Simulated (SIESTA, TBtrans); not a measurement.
# 17 atomic layers of Ge(001), Ge-terminated, between Pt(100) leads (relaxed at zero bias, lead layers held): electron transport, part 2 of 2

A study of how the conductance of 17 atomic layers of Ge(001), Ge-terminated, between Pt(100) leads (relaxed at zero bias, lead layers held) changes with the level of theory. The current runs along the third cell vector; the first and last atoms are layers of the leads.

SIESTA 5.4.2 and TBtrans 5.4.2; PBE, numerical atomic orbitals (DZP), PseudoDojo norm-conserving files converted to PSML; other levels are named step by step (the session's first sound run).

So far, conductance (G₀): step 5 (transmission at zero bias, case PBE, DZP, periodic) 0.0661. Also open channels of the lead: step 5 4.12.

## 6. Self-consistent junction, 0 V, case basis SZP

This step: PBE, numerical atomic orbitals (SZP), PseudoDojo norm-conserving files converted to PSML; periodic run of the junction (SIESTA 5.4.2).

Changed here: basis SZP. A smaller basis is cheaper as a rule and a larger one more complete; the conductance shows what that is worth. The electrode was run again at this level first.

Contents of DEV.fdf:

```
SystemLabel DEV
NumberOfAtoms 43
NumberOfSpecies 2
%block ChemicalSpeciesLabel
  1 78 Pt
  2 32 Ge
%endblock ChemicalSpeciesLabel
LatticeConstant 1.0 Ang
%block LatticeVectors
  3.970000 0.000000 0.000000
  0.000000 3.970000 0.000000
  0.000000 0.000000 50.865080
%endblock LatticeVectors
AtomicCoordinatesFormat Ang
%block AtomicCoordinatesAndAtomicSpecies
  0.000000 0.000000 0.992500 1
  1.985000 1.985000 0.992500 1
  1.985000 0.000000 2.977500 1
  0.000000 1.985000 2.977500 1
  0.000000 0.000000 4.962500 1
  1.985000 1.985000 4.962500 1
  1.985000 0.000000 6.947500 1
  0.000000 1.985000 6.947500 1
  0.000000 0.000000 8.922336 1
  1.985000 1.985000 8.908315 1
  1.985000 -0.000000 10.855694 1
  0.000000 1.985000 10.985864 1
  0.000000 -0.000000 12.520116 2
  1.985000 0.000000 14.163795 2
  1.985000 1.985000 15.622628 2
  0.000000 1.985000 17.107659 2
  0.000000 -0.000000 18.561516 2
  1.985000 -0.000000 20.030524 2
  1.985000 1.985000 21.495460 2
  0.000000 1.985000 22.966775 2
  -0.000000 0.000000 24.437186 2
  1.985000 0.000000 25.907816 2
  1.985000 1.985000 27.379705 2
  -0.000000 1.985000 28.844948 2
  0.000000 0.000000 30.314204 2
  1.985000 0.000000 31.768749 2
  1.985000 1.985000 33.253785 2
  -0.000000 1.985000 34.713266 2
  -0.000000 -0.000000 36.360703 2
  1.985000 -0.000000 37.895419 1
  0.000000 1.985000 38.027182 1
  0.000000 -0.000000 39.962916 1
  1.985000 1.985000 39.980642 1
  1.985000 0.000000 41.955523 1
  -0.000000 1.985000 41.936301 1
  0.000000 0.000000 43.917580 1
  1.985000 1.985000 43.917580 1
  1.985000 0.000000 45.902580 1
  0.000000 1.985000 45.902580 1
  0.000000 0.000000 47.887580 1
  1.985000 1.985000 47.887580 1
  1.985000 0.000000 49.872580 1
  0.000000 1.985000 49.872580 1
%endblock AtomicCoordinatesAndAtomicSpecies
XC.Functional GGA
XC.Authors PBE
PAO.BasisSize SZP
PAO.EnergyShift 0.01 Ry
PAO.SplitNorm 0.15
Mesh.Cutoff 300 Ry
ElectronicTemperature 300 K
Spin non-polarized
MaxSCFIterations 200
SCF.MustConverge true
SCF.DM.Tolerance 0.0001
SCF.H.Tolerance 0.001 eV
SCF.Mixer.Method Pulay
SCF.Mixer.Weight 0.05
SCF.Mixer.History 10
WriteMullikenPop 1
%block kgrid.MonkhorstPack
  8 0 0 0.0
  0 8 0 0.0
  0 0 2 0.0
%endblock kgrid.MonkhorstPack
%block TS.Elecs
  Left
  Right
%endblock TS.Elecs
%block TS.Elec.Left
  HS ELEC.TSHS
  DM-init bulk
  chemical-potential Left
  semi-inf-direction -A3
  electrode-position 1
  bulk true
  Eta 0.0001 eV
  Out-of-core true
  tbt.Out-of-core false
%endblock TS.Elec.Left
%block TS.Elec.Right
  HS ELEC.TSHS
  DM-init bulk
  chemical-potential Right
  semi-inf-direction +A3
  electrode-position end -1
  bulk true
  Eta 0.0001 eV
  Out-of-core true
  tbt.Out-of-core false
%endblock TS.Elec.Right
%block TS.ChemPots
  Left
  Right
%endblock TS.ChemPots
%block TS.ChemPot.Left
  mu V/2
  contour.eq
    begin
      C-Left
      T-Left
    end
%endblock TS.ChemPot.Left
%block TS.Contour.C-Left
  part circle
  from -120.0 eV + V/2 to -10 kT + V/2
  points 40
  method g-legendre
%endblock TS.Contour.C-Left
%block TS.Contour.T-Left
  part tail
  from prev to inf
  points 10
  method g-fermi
%endblock TS.Contour.T-Left
%block TS.ChemPot.Right
  mu -V/2
  contour.eq
    begin
      C-Right
      T-Right
    end
%endblock TS.ChemPot.Right
%block TS.Contour.C-Right
  part circle
  from -120.0 eV - V/2 to -10 kT - V/2
  points 40
  method g-legendre
%endblock TS.Contour.C-Right
%block TS.Contour.T-Right
  part tail
  from prev to inf
  points 10
  method g-fermi
%endblock TS.Contour.T-Right
TS.Elecs.Neglect.Principal true
TS.Contours.Eq.Pole 2.5 eV
%block TS.Contours.nEq
  neq
%endblock TS.Contours.nEq
%block TS.Contour.nEq.neq
  part line
  from -|V|/2 - 5 kT to |V|/2 + 5 kT
  delta 0.02 eV
  method mid-rule
%endblock TS.Contour.nEq.neq
Diag.ParallelOverK true
SaveElectrostaticPotential true
DM.UseSaveDM true
SolutionMethod diagon
TS.HS.Save true
```

Run with:

```bash
OMP_NUM_THREADS=1 mpirun -n 4 siesta DEV.fdf > szp.scf0.out
```

It took 19 min on 4 MPI ranks of Intel Xeon Platinum 8259CL at 2.50GHz (Skylake/Cascade Lake), shared host; peak memory 1.6 GiB.

This step gave:

| Quantity | Value |
| --- | --- |
| free energy | -133655.2872 eV |
| Fermi energy | -3.000 eV |
| orbitals | 576 |
| lead step | -0.009861 eV |

Counted from each run's Fermi level, the end layer's on-site energies lie 0.0099 eV from those of the bulk electrode, a small step on average. The largest force on an atom between the electrode layers is 0.43 eV/Å.

## 7. T(E) at 0 V, case basis SZP

This step: PBE, numerical atomic orbitals (SZP), PseudoDojo norm-conserving files converted to PSML; Hamiltonian of the periodic cell between leads' self-energies (TBtrans 5.4.2).

Contents of TBT.fdf:

```
TS.Voltage 0 eV
TBT.HS DEV.TSHS
%block TBT.k
  14 0 0 0.0
  0 14 0 0.0
  0 0 1 0.0
%endblock TBT.k
%block TBT.Contour.line
  from -1.02 eV to 1.02 eV
  delta 0.04 eV
  method mid-rule
%endblock TBT.Contour.line
TBT.T.Bulk true
TBT.DOS.Gf true
TBT.T.Eig 0
TBT.Elecs.Eta 0.0001 eV
%include DEV.fdf
```

Run with:

```bash
OMP_NUM_THREADS=1 mpirun -n 4 tbtrans TBT.fdf > szp.tbt0.out
```

Wall time 4.1 min (4 MPI ranks); peak memory 0.23 GiB.

Numbers from this step:

```
transmission at the Fermi level : 0.05815
open channels of the lead       : 4.175
conductance                     : 0.05825 G₀
conductance per area            : 2.86e13 S/m²
```

One spin. Table of transmission by energy, zero at the Fermi level:

```csv
energy (eV),transmission
-1.000,0.247
-0.960,0.218
-0.880,0.200
-0.840,0.211
-0.800,0.206
-0.720,0.200
-0.680,0.174
-0.640,0.165
-0.560,0.125
-0.520,0.109
-0.440,0.0660
-0.400,0.0805
-0.360,0.0594
-0.280,0.0721
-0.240,0.0621
-0.200,0.0599
-0.120,0.0754
-0.080,0.0697
-0.040,0.0529
0.000,0.0581
0.040,0.0639
0.080,0.0465
0.120,0.0513
0.200,0.0402
0.240,0.0455
0.280,0.0322
0.360,0.0275
0.400,0.0315
0.440,0.0383
0.520,0.0589
0.560,0.0719
0.640,0.0926
0.680,0.111
0.720,0.102
0.800,0.124
0.840,0.155
0.880,0.174
0.960,0.202
1.000,0.228
```

The conductance is 0.0582 G0, 12 % under that of the case PBE, DZP, periodic. Per area that is a resistance of 0.0349 Ω µm².

## 8. Levels compared

This step: transmission of one junction over levels of basis, functional and code, with cost (SIESTA post-processed).

The levels are set side by side. They share one geometry, unless a row names other leads, so they differ by the settings that each row names.

Times from shared hosts. Ladder, by row:

| level | program | T at E_F, sum over listed spins | conductance (G0) | r.m.s. of T(E) from the first row | core-minutes, all zero-bias steps |
| --- | --- | --- | --- | --- | --- |
| PBE, DZP, periodic | TBtrans | 0.06742 | 0.06609 | 0 | 213.3 |
| basis SZP | TBtrans | 0.05815 | 0.05825 | 0.01139 | 92.37 |

1e-10 stands for smaller values and for energies where a level's lead has no channel. Transmission against energy, zero at the Fermi level:

```csv
energy (eV),"PBE, DZP, periodic",basis SZP
-1.000,0.241,0.247
-0.960,0.222,0.218
-0.880,0.208,0.200
-0.840,0.210,0.211
-0.800,0.213,0.206
-0.760,0.238,0.215
-0.720,0.208,0.200
-0.680,0.181,0.174
-0.640,0.168,0.165
-0.560,0.131,0.125
-0.520,0.124,0.109
-0.440,0.0715,0.0660
-0.400,0.0753,0.0805
-0.360,0.0707,0.0594
-0.280,0.0775,0.0721
-0.240,0.0683,0.0621
-0.200,0.0698,0.0599
-0.120,0.0772,0.0754
-0.080,0.0786,0.0697
-0.040,0.0612,0.0529
0.000,0.0674,0.0581
0.040,0.0688,0.0639
0.080,0.0555,0.0465
0.120,0.0580,0.0513
0.200,0.0440,0.0402
0.240,0.0446,0.0455
0.280,0.0367,0.0322
0.360,0.0378,0.0275
0.400,0.0377,0.0315
0.440,0.0458,0.0383
0.520,0.0690,0.0589
0.560,0.0829,0.0719
0.640,0.101,0.0926
0.680,0.101,0.111
0.720,0.108,0.102
0.800,0.141,0.124
0.840,0.172,0.155
0.880,0.188,0.174
0.960,0.227,0.202
1.000,0.263,0.228
```

## 9. Results

```yaml
conductance_pbe_dzp_periodic: 0.0661 G₀
conductance_basis_szp: 0.0582 G₀
largest_force_component_left_on_a_free_atom_in_the_relaxation_shown_at_its_settings: 0.0849 eV/Å
```

**Reading.** The conductance is 0.0661 G0 by PBE, DZP, periodic and spans 0.0582 (basis SZP) to 0.0661 G0 (PBE, DZP, periodic) over the 2 levels of the ladder counted here; side tests aren't counted. So the choice hardly matters here. In the case PBE, DZP, periodic the junction passes 1.6 % of what the lead's channels allow. Among rungs that give a conductance the cost spans 92 to 213 core-minutes on shared hosts, where costs within about 30 % count as alike and the number of cycles enters too; no other level comes within 10 % of the conductance by PBE, DZP, periodic. In the case basis SZP T(E) doesn't run one way near the Fermi level; it lies from 0.046 to 0.070 within 0.08 eV. The transverse mesh and the energy step were not refined, so the conductance is not shown to be converged. The barrier is strained to the lead's lattice, with one termination and registry; semilocal functionals give it too small a gap. Spin-orbit coupling is left out. Of the session's 8 records, 1 is not shown: repeated electrode runs and relaxations, cycles of the same form as earlier ones, some side tests of settings, or summaries that rest on unsound runs.

[Logs are printed without paths, hosts, clocks, repeated set-up lines and the standing remarks that a program may print on its own settings, such as how far it seeks lower states.]

[Hosts, paths, dates, database ids (printed as entryN), source tags and the programs' standing remarks are cut or masked in the printed files.]
